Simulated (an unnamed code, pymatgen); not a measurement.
# Li3Cr, a series: Cr on site 1 exchanged with Li on site 2

Space group P-6m2 (no. 187), a = 2.5579 Å, c = 9.7983 Å.

| site | atom | x | y | z |
| --- | --- | --- | --- | --- |
| 1a | Cr | 0 | 0 | 0 |
| 2h | Li | 1/3 | 2/3 | 0.7657 |
| 1b | Li | 0 | 0 | 1/2 |

A made-up structure: cell and coordinates come from a PBEsol relaxation of a made-up starting structure.

Simulated with pymatgen: kinematic powder X-ray diffraction, neutral independent atoms without anomalous dispersion, Lorentz-polarisation factor of an unpolarised beam without monochromator; no thermal factor.

Radiation: X-rays of λ = 1.2398 Å; lines of intensity 0.1 or more. Sites are counted in the order of the table. The series: Cr on site 1 exchanged with Li on site 2. At x = 0.4 the mixed sites hold 0.6 Cr, 0.4 Li (multiplicity 1); 0.8 Li, 0.2 Cr (multiplicity 2), and the other members scale with x.

Line positions don't change along the series; relative intensities do.

| 2θ (°) | hkl | x = 0 | 0.02 | 0.15 | 0.25 | 0.4 |
| --- | --- | --- | --- | --- | --- | --- |
| 14.54 | 002 | 100.0 | 98.6 | 56.6 | 30.5 | 5.5 |
| 21.88 | 003 | 32.2 | 32.5 | 23.1 | 16.5 | 8.0 |
| 29.32 | 004 | 32.1 | 34.2 | 36.1 | 37.1 | 37.9 |
| 32.50 | 100 | 45.1 | 46.0 | 35.9 | 29.6 | 23.8 |
| 33.34 | 101 | 64.9 | 66.4 | 52.5 | 41.8 | 26.8 |
| 35.77 | 102 | 94.7 | 100.0 | 100.0 | 100.0 | 100.0 |
| 36.88 | 005 | 9.8 | 10.2 | 9.6 | 9.0 | 7.9 |
| 39.53 | 103 | 40.9 | 42.3 | 36.1 | 31.1 | 23.7 |
| 44.33 | 104 | 33.5 | 34.2 | 26.9 | 22.2 | 17.4 |
| 44.62 | 006 | 4.6 | 4.5 | 2.8 | 1.7 | 0.5 |
| 49.97 | 105 | 15.4 | 15.6 | 11.7 | 9.0 | 5.7 |
| 52.57 | 007 | 1.7 | 1.7 | 1.0 | 0.6 | 0.1 |
| 56.28 | 106 | 20.1 | 21.1 | 20.6 | 20.2 | 19.4 |
| 57.98 | 110 | 10.8 | 11.5 | 12.3 | 12.8 | 13.3 |
| 58.52 | 111 | 10.2 | 10.5 | 8.7 | 7.3 | 5.3 |
| 60.12 | 112 | 8.9 | 8.8 | 5.0 | 2.7 | 0.5 |
| 60.81 | 008 | 2.7 | 2.9 | 2.9 | 2.9 | 2.8 |
| 62.73 | 113 | 6.6 | 6.7 | 4.8 | 3.4 | 1.6 |
| 63.18 | 107 | 8.6 | 9.0 | 8.3 | 7.8 | 6.9 |
| 66.29 | 114 | 12.8 | 13.6 | 14.3 | 14.8 | 15.1 |
| 68.07 | 200 | 3.6 | 3.7 | 2.9 | 2.4 | 1.9 |
| 68.56 | 201 | 5.4 | 5.5 | 4.4 | 3.5 | 2.2 |
| 69.42 | 009 | 1.2 | 1.3 | 1.3 | 1.3 | 1.3 |
| 70.03 | 202 | 9.2 | 9.8 | 9.8 | 9.8 | 9.8 |
| 70.67 | 108 | 6.6 | 6.7 | 5.3 | 4.3 | 3.1 |
| 70.73 | 115 | 6.1 | 6.3 | 6.0 | 5.6 | 4.9 |
| 72.45 | 203 | 4.9 | 5.1 | 4.3 | 3.7 | 2.8 |
| 75.79 | 204 | 5.0 | 5.1 | 4.0 | 3.3 | 2.5 |
| 76.00 | 116 | 4.2 | 4.2 | 2.6 | 1.6 | 0.5 |
| 78.49 | 0 0 10 | 0.7 | 0.7 | 0.5 | 0.3 | 0.2 |
| 78.76 | 109 | 3.0 | 3.0 | 2.2 | 1.8 | 1.3 |

Among lines that reach an intensity of 2 and stay in both lists, at x = 0.4 110 rises most in proportion (10.8 to 13.3) and 002 falls most (100.0 to 5.5). Each list is scaled to its own strongest line, so a change of that line moves all others; ratios of lines are what counts.

The contrast between Cr and Li is 21 electrons for X-rays and 5.54 fm for neutrons (3.635 and -1.9 fm).

The same ends with neutrons of λ = 2.0775 Å (isotropic B of 0.85 Å² (Cr) and 1.04 Å² (Li)), 2θ from 5° to 120°, the lines of either list (24 at most); a dash means under 0.1:

| 2θ (°) | hkl | x = 0 | 0.4 |
| --- | --- | --- | --- |
| 12.17 | 001 | 100.0 | 100.0 |
| 24.48 | 002 | 28.1 | 2.9 |
| 37.09 | 003 | 18.6 | 16.0 |
| 50.18 | 004 | 0.7 | 2.3 |
| 55.93 | 100 | 14.2 | 3.0 |
| 57.47 | 101 | 37.1 | 34.8 |
| 61.94 | 102 | 10.2 | 8.5 |
| 64.02 | 005 | 2.2 | 2.8 |
| 69.03 | 103 | 21.5 | 21.6 |
| 78.43 | 104 | 14.7 | 2.9 |
| 79.00 | 006 | 2.7 | 0.2 |
| 90.10 | 105 | 25.2 | 21.4 |
| 95.82 | 007 | 5.7 | 4.4 |
| 104.42 | 106 | 3.7 | 3.1 |
| 108.62 | 110 | 0.9 | 2.4 |
| 109.98 | 111 | 13.2 | 13.2 |
| 114.15 | 112 | 14.6 | 1.5 |
| 116.01 | 008 | - | 0.5 |

Measured cost of this study's runs, whether or not they are used above (Li3Cr), all on 4 threads of Intel Xeon Platinum 8259CL at 2.50GHz (Skylake/Cascade Lake), shared host:

| program | run | level | atoms | k-mesh | cutoff | runs | wall time |
| --- | --- | --- | --- | --- | --- | --- | --- |
| pymatgen | X-ray powder pattern | – | – | – | – | 5 | 1.5 to 1.6 s each |
| pymatgen | neutron powder pattern | – | – | – | – | 2 | 1.6 s each |
| unnamed code | cell relaxation | PBEsol, spin-polarised | 4 | 11×11×3 | 420 eV | 1 | 46 s |

[A formula made up here can match a known compound.]
